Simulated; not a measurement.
# Thickness series of a Mo/GaN/ZrN junction, part 4 of 6

Wanted: T(E), the conductance and its decay constant for Mo/GaN/ZrN. The lower electrode is Mo bcc(001), the upper one ZrN rock salt(001); the barrier is GaN zinc blende(001) (Ga and N faces). In the first transport cell, after relaxation, the nearest pair of electrode and barrier is Mo–Ga at 2.81 Å, at a slant, at the lower face and Zr–N at 2.22 Å, at a slant, at the upper one. All share a net of side 3.184 Å, which strains the lower electrode by +1.1 %, the upper one by -2.1 % and the barrier by -1.0 %, against typed lattice constants near PBE's. The first steps treat the bulk electrodes alone.

PBE DFT, plane waves, PAW files (the session's first sound run).

So far, transmission at the Fermi level (a spin, zone mean): step 5 (transmission over a wide range of energy) 0.00561. Also channels of the lower lead: step 5 1.7.

**6. Conductance on a fine mesh, atomic planes in the barrier 4, gap between the electrodes 7.07 Å**

Level of this step: PBE DFT, plane waves, PAW files; ballistic transmission by layer matching between semi-infinite leads.

System of this step: Mo/GaN/ZrN. The cell holds 39 atoms: 11 Mo, 2 Ga, 14 N and 12 Zr. Its edges and angles: a = 3.184 Å, b = 3.184 Å, c = 62.244 Å, α = 90.0°, β = 90.0°, γ = 90.0°. Regions: left electrode, 11 atoms (11 Mo); barrier, 4 atoms (2 Ga and 2 N); right electrode, 24 atoms (12 N and 12 Zr). Vacuum lies along c.

The conductance needs T(E) within ten thermal energies of the Fermi level, on steps under 1.5 kT, and a finer mesh (26×26), since the current can rest on few wavevectors.

input.yaml

```yaml
crystal:
  lattice:
    - [3.184, 0.0, 0.0]
    - [0.0, 3.184, 0.0]
    - [0.0, 0.0, 62.2436642866]
  atoms:
    - { symbol: Mo, position: [0.0, 0.0, 0.1124612453] }
    - { symbol: Mo, position: [0.5, 0.5, 0.1377190484] }
    - { symbol: Mo, position: [0.0, 0.0, 0.1629768514] }
    - { symbol: Mo, position: [0.5, 0.5, 0.1882346545] }
    - { symbol: Mo, position: [0.0, 0.0, 0.2134924575] }
    - { symbol: Mo, position: [0.5, 0.5, 0.2387502605] }
    - { symbol: Mo, position: [0.0, 0.0, 0.2640080636] }
    - { symbol: Mo, position: [0.5, 0.5, 0.2892658666] }
    - { symbol: Mo, position: [0.0, 0.0, 0.3145236697] }
    - { symbol: Mo, position: [0.5, 0.5, 0.3397814727] }
    - { symbol: Mo, position: [0.0, 0.0, 0.3622260706] }
    - { symbol: Ga, position: [0.5, 0.5, 0.3893055182] }
    - { symbol: "N", position: [0.0, 0.5, 0.408886391] }
    - { symbol: Ga, position: [0.0, 0.0, 0.4274343155] }
    - { symbol: "N", position: [0.5, 0.0, 0.4458963422] }
    - { symbol: "N", position: [0.0, 0.0, 0.4809022183] }
    - { symbol: Zr, position: [0.5, 0.5, 0.4708523522] }
    - { symbol: "N", position: [0.5, 0.5, 0.515294167] }
    - { symbol: Zr, position: [0.0, 0.0, 0.515294167] }
    - { symbol: "N", position: [0.0, 0.0, 0.5525186258] }
    - { symbol: Zr, position: [0.5, 0.5, 0.5525186258] }
    - { symbol: "N", position: [0.5, 0.5, 0.5897430846] }
    - { symbol: Zr, position: [0.0, 0.0, 0.5897430846] }
    - { symbol: "N", position: [0.0, 0.0, 0.6269675433] }
    - { symbol: Zr, position: [0.5, 0.5, 0.6269675433] }
    - { symbol: "N", position: [0.5, 0.5, 0.6641920021] }
    - { symbol: Zr, position: [0.0, 0.0, 0.6641920021] }
    - { symbol: "N", position: [0.0, 0.0, 0.7014164608] }
    - { symbol: Zr, position: [0.5, 0.5, 0.7014164608] }
    - { symbol: "N", position: [0.5, 0.5, 0.7386409196] }
    - { symbol: Zr, position: [0.0, 0.0, 0.7386409196] }
    - { symbol: "N", position: [0.0, 0.0, 0.7758653784] }
    - { symbol: Zr, position: [0.5, 0.5, 0.7758653784] }
    - { symbol: "N", position: [0.5, 0.5, 0.8130898371] }
    - { symbol: Zr, position: [0.0, 0.0, 0.8130898371] }
    - { symbol: "N", position: [0.0, 0.0, 0.8503142959] }
    - { symbol: Zr, position: [0.5, 0.5, 0.8503142959] }
    - { symbol: "N", position: [0.5, 0.5, 0.8875387547] }
    - { symbol: Zr, position: [0.0, 0.0, 0.8875387547] }
kpoints:
  mp_grid: { grid: [8, 8, 1] }
scf:
  occupations: { method: fermi_dirac, width: 0.1 }
  max_iter: 150
hamiltonian:
  xc: pbe
output:
  transmission:
    kmesh: [26, 26]
    e_range: [-0.26, 0.27]
    de: 0.0375
    leads: [[4, 5], [27, 29]]
```

Started as:

```console
> dft run input.yaml --threads 4 --pin off --max-ram 10240MiB --backend cpu --events-out ev --progress --plain --runs-dir out
```

Numbers of over 12 decimals in the logs are rounded to 6 here.

The program printed:

```text
[...]
Crystal: 39 atoms, lattice volume = 631.017 Å³
Basis set: ecut = 420 eV, 12393 PW (Γ)
Bands: 237, of which v1, the nominal top of the filled ones, is band 197 counted from 1 (196 counted from 0)
Symmetry: 4 space group operations
[...]
k-points: 25 of 64
[...]
SCF iter   1: F=—  HF=-117703.281205 eV  |F-HF|=—  |Δ(HF+E_count)|=         —  Δρ=1.32e-2  dr2=1.60e2  ethr=1.77e-3  ⟨swp⟩=8.6  Hψ=27665  notcnv=0  defer=11
[...]
SCF iter  11: F=-117702.657919 eV  HF=-117702.657919 eV  |F-HF|=5.78e-8  |Δ(HF+E_count)|=   4.55e-9  Δρ=1.24e-6  dr2=6.98e-8  ethr=2.54e-11  ⟨swp⟩=11.1  Hψ=16095  notcnv=0
SCF 1 converged in 11 iterations: F = -117702.657919 eV  dr2 = 6.98e-8
[...]
transmission: 1118 of 11172 steps passed
transmission: 2235 of 11172 steps passed
[...]
transmission: 11172 of 11172 steps passed
SCF converged after 11 iterations
Free energy (F): -117702.657919 eV
[...]
Internal energy: -117702.060268 eV  (E = F + TS)
E sigma→0 (E₀):  -117702.359093 eV
Entropy (-TS):   -0.597651 eV (-15.324 meV/atom)
Fermi energy:    13.963190 eV
[...]
--- Band table (eV; the first three rows and the last of 25) ---
  k-point 0: bands = [... 193 lower, 12.9190, 12.9215, 12.9706, 13.1280, 13.1282, 13.2013, 13.2019, 13.2851, ... 36 higher]
  k-point 1: bands = [... 193 lower, 13.1666, 13.2033, 13.2822, 13.3728, 13.4407, 13.5357, 13.6256, 13.7058, ... 36 higher]
  k-point 2: bands = [... 193 lower, 13.6280, 13.6814, 13.8817, 13.8870, 14.0997, 14.1285, 14.2506, 14.3218, ... 36 higher]
  k-point 24: bands = [... 193 lower, 13.2883, 13.6755, 13.8602, 13.8653, 14.1002, 14.4611, 14.6967, 14.7065, ... 36 higher]
--- Transmission ---
  basis      : 89 plane waves across, 57 finite elements along
  points     : 196, standing for a mesh of 26 x 26
  filling    : by the input's occupations and mesh, since the crystals that have channels conduct as metals do. If one of these is a semiconductor, that mesh has misplaced its level
[...]
filled         : 22.6 meV under the level at which it is neutral
    channels       : 1.600592e0 a spin
    conductance    : 1.2371e15 S/m² at 300 K; may be off by some 0.0 % by where its bands' edges are placed, 4.9 % from the k-mesh, 0.9 % from the distance to neutral
    slowest decay  : 0.0585 /Å at (0.1923, 0.4615)
[...]
filled         : 1.2 meV under the level at which it is neutral
    channels       : 1.384615e0 a spin
[...]
slowest decay  : 0.1210 /Å at (0.3846, 0.0769)
  junction   : crystal 0 to crystal 1, 14.77 to 41.80 Å
    transmission   : 2.400586e-2 a spin
    conductance    : 1.7605e13 S/m² at 300 K (1.1119e13 on every other point, 1.7744e13 on every other energy)
    error estimate : 0.8 % from the energy spacing and 0.4 % from band edges of the leads and from resonances (wavevectors taken as independent; lower de), 44.6 % from the k-mesh, 58.5 % from the steps of its leads' Hamiltonians or their offsets (lay more layers), 3.2 % from the distance to neutral
    resistance     : 5.5919e-2 Ω µm² beyond half of each lead's own
```

Elapsed: 14 min, on 4 threads of Arm Neoverse V1, shared host; peak memory 4.6 GiB.

This step gave:

```
free energy                                         : -117702.6579 eV
Fermi energy                                        : 13.96 eV
transmission at the Fermi level (a spin, zone mean) : 0.02401
channels of the lower lead                          : 1.601
channels of the upper lead                          : 1.385
potential step in the lower lead                    : 56.5 meV
ballistic conductance of the lower lead             : 1.24e15 S/m²
potential step in the upper lead                    : 9.3 meV
ballistic conductance of the upper lead             : 1.04e15 S/m²
junction conductance                                : 1.76e13 S/m²
error estimates by source, in the log's order       : 0.8, 0.4, 44.6, 58.5, 3.2 %
resistance-area product beyond the leads            : 0.05592 Ω um²
```

One spin. The transmission, zone mean by energy, zero at the Fermi level:

```tsv
energy (eV)	transmission, zone mean
-0.260	0.0208
-0.223	0.0215
-0.185	0.0223
-0.147	0.0181
-0.110	0.0194
-0.072	0.0190
-0.035	0.0217
0.003	0.0240
0.040	0.0240
0.077	0.0248
0.115	0.0283
0.152	0.0399
0.190	0.0492
0.228	0.0518
0.265	0.0497
```

One spin. Table of open channels, zone mean by energy, zero at the Fermi level:

```tsv
energy (eV)	lower lead	upper lead
-0.260	1.57	1.22
-0.223	1.61	1.25
-0.185	1.61	1.27
-0.147	1.62	1.28
-0.110	1.59	1.30
-0.072	1.61	1.35
-0.035	1.58	1.35
0.003	1.60	1.38
0.040	1.63	1.36
0.077	1.73	1.37
0.115	1.72	1.40
0.152	1.78	1.44
0.190	1.87	1.47
0.228	1.91	1.48
0.265	1.98	1.44
```

Transmission over k1 and k2. At 0.0025 eV from the Fermi level; zeros and values more than six decades under the largest are shown at that floor.

log10 of the mean of each cell; the least values stand at a floor. Values, 12 rows by 16 columns:
```
-2.4 -2.1 -2.1 -6.2 -6.2 -1.9 -2.3 -6.2 -6.2 -4.0 -1.8 -2.6 -6.2 -6.2 -1.9 -2.3
-2.5 -2.2 -2.3 -6.2 -6.2 -6.2 -2.8 -3.3 -6.2 -3.0 -3.0 -6.2 -6.2 -6.2 -2.1 -2.3
-6.2 -6.2 -6.2 -6.2 -6.2 -3.4 -2.6 -2.6 -2.8 -2.7 -2.7 -4.2 -6.2 -6.2 -6.2 -6.2
-2.9 -3.6 -6.2 -3.1 -1.9 -1.8 -1.7 -1.9 -2.5 -1.8 -1.7 -1.8 -2.2 -6.2 -4.2 -3.4
-3.4 -3.1 -4.4 -2.8 -1.5 -0.7 -0.7 -1.0 -1.1 -0.9 -0.7 -0.8 -2.0 -3.5 -3.5 -3.2
-6.2 -6.2 -5.1 -3.8 -1.6 -0.7 -0.7 -1.2 -1.6 -1.0 -0.8 -0.7 -2.9 -4.5 -5.7 -6.2
-6.2 -3.9 -4.3 -3.3 -1.4 -0.5 -0.5 -1.0 -1.1 -0.9 -0.5 -0.5 -2.3 -3.7 -4.2 -4.1
-2.9 -3.0 -5.2 -2.7 -1.6 -1.1 -1.1 -1.2 -1.5 -1.1 -1.1 -1.2 -1.9 -3.9 -3.5 -3.0
-3.7 -6.2 -6.2 -6.2 -2.6 -2.6 -2.5 -2.5 -2.9 -2.5 -2.5 -2.5 -2.9 -6.2 -6.2 -6.2
-6.2 -6.2 -6.2 -6.2 -6.2 -3.7 -2.5 -2.9 -3.2 -2.8 -2.7 -4.5 -6.2 -6.2 -6.2 -6.2
-2.2 -2.0 -2.0 -6.2 -6.2 -2.1 -2.5 -3.8 -6.2 -3.4 -2.0 -2.9 -6.2 -6.2 -1.8 -2.1
-2.7 -2.3 -2.3 -6.2 -2.6 -1.6 -2.5 -6.2 -6.2 -4.9 -2.0 -1.7 -6.2 -6.2 -2.1 -2.5
```
Columns: k1 (b1) from -0.5 to 0.462; rows upwards: k2 (b2) from -0.5 to 0.462.

G = 1.8e13 S/m² (1/G = 0.0568 Ω µm²). The largest error estimate is 58 %, from the leads' potential steps. In the worse lead the potential repeats within 56 meV, which the program flags as too much for a lead, so G carries that doubt. By hand, Landauer's formula with T at one energy: G = (e²/h) ΣT / A = 3.874e-5 S × 0.0480 / 10.14 Å² = 1.8e13 S/m², with T summed over both spins. The printed value averages T over the Fermi window and is 0.96 times this.

**7. Conductance on a fine mesh, atomic planes in the barrier 6, gap between the electrodes 9.37 Å**

System of this step: Mo/GaN/ZrN. The cell holds 41 atoms: 11 Mo, 3 Ga, 15 N and 12 Zr. Its edges and angles: a = 3.184 Å, b = 3.184 Å, c = 64.540 Å, α = 90.0°, β = 90.0°, γ = 90.0°. Regions: left electrode, 11 atoms (11 Mo); barrier, 6 atoms (3 Ga and 3 N); right electrode, 24 atoms (12 N and 12 Zr). Vacuum lies along c.

Barrier layers are added or taken out in the middle, and the relaxed faces stay.

input.yaml

```yaml
crystal:
  lattice:
    - [3.184, 0.0, 0.0]
    - [0.0, 3.184, 0.0]
    - [0.0, 0.0, 64.5396309107]
  atoms:
    - { symbol: Mo, position: [0.0, 0.0, 0.1084604901] }
    - { symbol: Mo, position: [0.5, 0.5, 0.1328197588] }
    - { symbol: Mo, position: [0.0, 0.0, 0.1571790276] }
    - { symbol: Mo, position: [0.5, 0.5, 0.1815382963] }
    - { symbol: Mo, position: [0.0, 0.0, 0.205897565] }
    - { symbol: Mo, position: [0.5, 0.5, 0.2302568338] }
    - { symbol: Mo, position: [0.0, 0.0, 0.2546161025] }
    - { symbol: Mo, position: [0.5, 0.5, 0.2789753712] }
    - { symbol: Mo, position: [0.0, 0.0, 0.30333464] }
    - { symbol: Mo, position: [0.5, 0.5, 0.3276939087] }
    - { symbol: Mo, position: [0.0, 0.0, 0.3493400507] }
    - { symbol: Ga, position: [0.5, 0.5, 0.3754561599] }
    - { symbol: "N", position: [0.0, 0.5, 0.3943404524] }
    - { symbol: Ga, position: [0.0, 0.0, 0.4122285434] }
    - { symbol: "N", position: [0.5, 0.0, 0.4299574613] }
    - { symbol: Ga, position: [0.5, 0.5, 0.447971323] }
    - { symbol: "N", position: [0.0, 0.5, 0.4656083159] }
    - { symbol: "N", position: [0.5, 0.5, 0.4993688746] }
    - { symbol: Zr, position: [0.0, 0.0, 0.4896765277] }
    - { symbol: "N", position: [0.0, 0.0, 0.5325373461] }
    - { symbol: Zr, position: [0.5, 0.5, 0.5325373461] }
    - { symbol: "N", position: [0.5, 0.5, 0.5684375625] }
    - { symbol: Zr, position: [0.0, 0.0, 0.5684375625] }
    - { symbol: "N", position: [0.0, 0.0, 0.6043377789] }
    - { symbol: Zr, position: [0.5, 0.5, 0.6043377789] }
    - { symbol: "N", position: [0.5, 0.5, 0.6402379953] }
    - { symbol: Zr, position: [0.0, 0.0, 0.6402379953] }
    - { symbol: "N", position: [0.0, 0.0, 0.6761382116] }
    - { symbol: Zr, position: [0.5, 0.5, 0.6761382116] }
    - { symbol: "N", position: [0.5, 0.5, 0.712038428] }
    - { symbol: Zr, position: [0.0, 0.0, 0.712038428] }
    - { symbol: "N", position: [0.0, 0.0, 0.7479386444] }
    - { symbol: Zr, position: [0.5, 0.5, 0.7479386444] }
    - { symbol: "N", position: [0.5, 0.5, 0.7838388608] }
    - { symbol: Zr, position: [0.0, 0.0, 0.7838388608] }
    - { symbol: "N", position: [0.0, 0.0, 0.8197390771] }
    - { symbol: Zr, position: [0.5, 0.5, 0.8197390771] }
    - { symbol: "N", position: [0.5, 0.5, 0.8556392935] }
    - { symbol: Zr, position: [0.0, 0.0, 0.8556392935] }
    - { symbol: "N", position: [0.0, 0.0, 0.8915395099] }
    - { symbol: Zr, position: [0.5, 0.5, 0.8915395099] }
kpoints:
  mp_grid: { grid: [8, 8, 1] }
scf:
  occupations: { method: fermi_dirac, width: 0.1 }
  max_iter: 150
hamiltonian:
  xc: pbe
output:
  transmission:
    kmesh: [26, 26]
    e_range: [-0.26, 0.27]
    de: 0.0375
    leads: [[4, 5], [29, 31]]
```

The program printed:

```text
[...]
Crystal: 41 atoms, lattice volume = 654.293 Å³
Basis set: ecut = 420 eV, 12839 PW (Γ)
Bands: 248, of which v1, the nominal top of the filled ones, is band 206 counted from 1 (205 counted from 0)
Symmetry: 4 space group operations
[...]
k-points: 25 of 64
[...]
SCF iter   1: F=—  HF=-121871.188016 eV  |F-HF|=—  |Δ(HF+E_count)|=         —  Δρ=1.31e-2  dr2=1.95e2  ethr=1.77e-3  ⟨swp⟩=8.6  Hψ=28217  notcnv=0  defer=14
[...]
SCF iter  11: F=-121870.543875 eV  HF=-121870.543875 eV  |F-HF|=6.94e-8  |Δ(HF+E_count)|=   7.86e-9  Δρ=1.24e-6  dr2=8.44e-8  ethr=2.43e-11  ⟨swp⟩=10.2  Hψ=20367  notcnv=0
SCF 1 converged in 11 iterations: F = -121870.543875 eV  dr2 = 8.44e-8
[...]
transmission: 1157 of 11564 steps passed
transmission: 2313 of 11564 steps passed
[...]
transmission: 11564 of 11564 steps passed
SCF converged after 11 iterations
Free energy (F): -121870.543875 eV
[...]
Internal energy: -121869.946235 eV  (E = F + TS)
E sigma→0 (E₀):  -121870.245055 eV
Entropy (-TS):   -0.597640 eV (-14.577 meV/atom)
Fermi energy:    13.838720 eV
[...]
--- Band table (eV; the first three rows and the last of 25) ---
  k-point 0: bands = [... 202 lower, 12.7951, 12.7977, 12.9235, 13.0038, 13.0457, 13.0781, 13.0786, 13.1625, ... 38 higher]
  k-point 1: bands = [... 202 lower, 13.0430, 13.1075, 13.1959, 13.2486, 13.3588, 13.4054, 13.5013, 13.5817, ... 38 higher]
  k-point 2: bands = [... 202 lower, 13.5036, 13.5569, 13.7370, 13.7614, 13.9752, 14.0039, 14.1261, 14.1978, ... 38 higher]
  k-point 24: bands = [... 202 lower, 13.1573, 13.5664, 13.7351, 13.7404, 13.9639, 14.4803, 14.4855, 14.5816, ... 38 higher]
--- Transmission ---
  basis      : 89 plane waves across, 59 finite elements along
  points     : 196, standing for a mesh of 26 x 26
[...]
filled         : 22.5 meV under the level at which it is neutral
    channels       : 1.600592e0 a spin
[...]
slowest decay  : 0.0586 /Å at (0.1923, 0.4615)
[...]
filled         : 1.7 meV under the level at which it is neutral
    channels       : 1.384615e0 a spin
[...]
slowest decay  : 0.1218 /Å at (0.3846, 0.0769)
  junction   : crystal 0 to crystal 1, 14.77 to 44.10 Å
    transmission   : 1.763109e-2 a spin
[...]
resistance     : 8.8020e-2 Ω µm² beyond half of each lead's own
```

Wall time 16 min (4 threads); peak memory 5 GiB.

This step gave:

* free energy: -121870.5439 eV
* Fermi energy: 13.84 eV
* transmission at the Fermi level (a spin, zone mean): 0.01763
* potential step in the lower lead: 56.6 meV
* junction conductance: 1.12e13 S/m²
* error estimates by source, in the log's order: 2.3, 0.5, 43.5, 93.2, 11.7 %
* resistance-area product beyond the leads: 0.08802 Ω um²

One spin. The transmission, zone mean by energy, zero at the Fermi level:

```tsv
energy (eV)	transmission, zone mean
-0.260	0.00495
-0.223	0.00547
-0.185	0.00831
-0.147	0.00853
-0.110	0.00836
-0.072	0.00730
-0.035	0.00932
0.003	0.0176
0.040	0.0180
0.077	0.0203
0.115	0.0185
0.152	0.0224
0.190	0.0181
0.228	0.0164
0.265	0.0144
```

One spin. Table of open channels, zone mean by energy, zero at the Fermi level:

```tsv
energy (eV)	lower lead	upper lead
-0.260	1.57	1.22
-0.223	1.61	1.25
-0.185	1.61	1.27
-0.147	1.62	1.27
-0.110	1.59	1.30
-0.072	1.61	1.31
-0.035	1.58	1.35
0.003	1.60	1.38
0.040	1.63	1.36
0.077	1.73	1.37
0.115	1.72	1.40
0.152	1.78	1.44
0.190	1.87	1.47
0.228	1.91	1.48
0.265	1.98	1.44
```

Transmission over k1 and k2. At 0.0025 eV from the Fermi level; zeros and values more than six decades under the largest are shown at that floor.

log10 of the mean of each cell; the least values stand at a floor. Values, 12 rows by 16 columns:
```
-3.2 -3.3 -4.1 -6.0 -6.0 -3.6 -3.3 -6.0 -6.0 -3.9 -3.2 -4.4 -6.0 -6.0 -3.6 -3.2
-3.5 -3.6 -3.8 -6.0 -6.0 -6.0 -3.0 -3.2 -6.0 -3.0 -3.4 -6.0 -6.0 -6.0 -3.6 -3.7
-6.0 -6.0 -6.0 -6.0 -4.5 -3.0 -2.4 -2.7 -3.5 -2.4 -2.5 -3.4 -6.0 -6.0 -6.0 -6.0
-4.0 -4.7 -6.0 -4.3 -2.8 -2.8 -2.8 -2.9 -3.5 -2.8 -2.8 -2.8 -3.1 -6.0 -5.4 -4.6
-4.4 -4.0 -3.6 -3.8 -2.9 -1.7 -1.1 -1.1 -0.9 -1.1 -1.2 -2.0 -3.6 -3.6 -3.9 -4.1
-6.0 -6.0 -5.3 -4.6 -2.9 -1.6 -0.8 -0.4 -0.4 -0.5 -1.0 -1.9 -4.0 -5.0 -5.8 -6.0
-6.0 -4.8 -4.2 -4.1 -2.6 -1.4 -0.8 -0.5 -0.3 -0.6 -0.9 -1.7 -3.7 -4.0 -4.5 -5.0
-3.9 -3.9 -3.7 -3.8 -3.0 -2.5 -1.8 -1.8 -2.0 -1.7 -2.1 -2.7 -3.3 -3.8 -3.9 -4.0
-4.8 -6.0 -6.0 -6.0 -3.0 -2.8 -2.6 -2.9 -3.5 -2.7 -2.6 -2.8 -3.4 -6.0 -6.0 -6.0
-6.0 -6.0 -6.0 -6.0 -6.0 -3.7 -2.5 -2.7 -3.9 -2.5 -2.7 -4.4 -6.0 -6.0 -6.0 -6.0
-3.2 -3.3 -3.7 -6.0 -6.0 -3.9 -3.3 -4.3 -6.0 -3.7 -3.3 -4.6 -6.0 -6.0 -3.4 -3.3
-3.5 -3.4 -4.0 -6.0 -4.2 -3.1 -3.7 -6.0 -6.0 -4.7 -3.3 -3.2 -6.0 -6.0 -3.6 -3.4
```
Columns: k1 (b1) from -0.5 to 0.462; rows upwards: k2 (b2) from -0.5 to 0.462.

G = 1.1e13 S/m² (1/G = 0.0889 Ω µm²), 0.64 times the step before of this kind, a change inside the error estimates. The largest error estimate is 93 %, from the leads' potential steps. In the worse lead the potential repeats within 57 meV, which the program flags as too much for a lead, so G carries that doubt.

(Part 4 of 6 ends here.)

[Logs are printed without paths, hosts, clocks, repeated set-up lines and the standing remarks that a program may print on its own settings, such as how far it seeks lower states.]

[Hosts, paths, dates, database ids (printed as entryN), source tags and the programs' standing remarks are cut or masked in the printed files.]
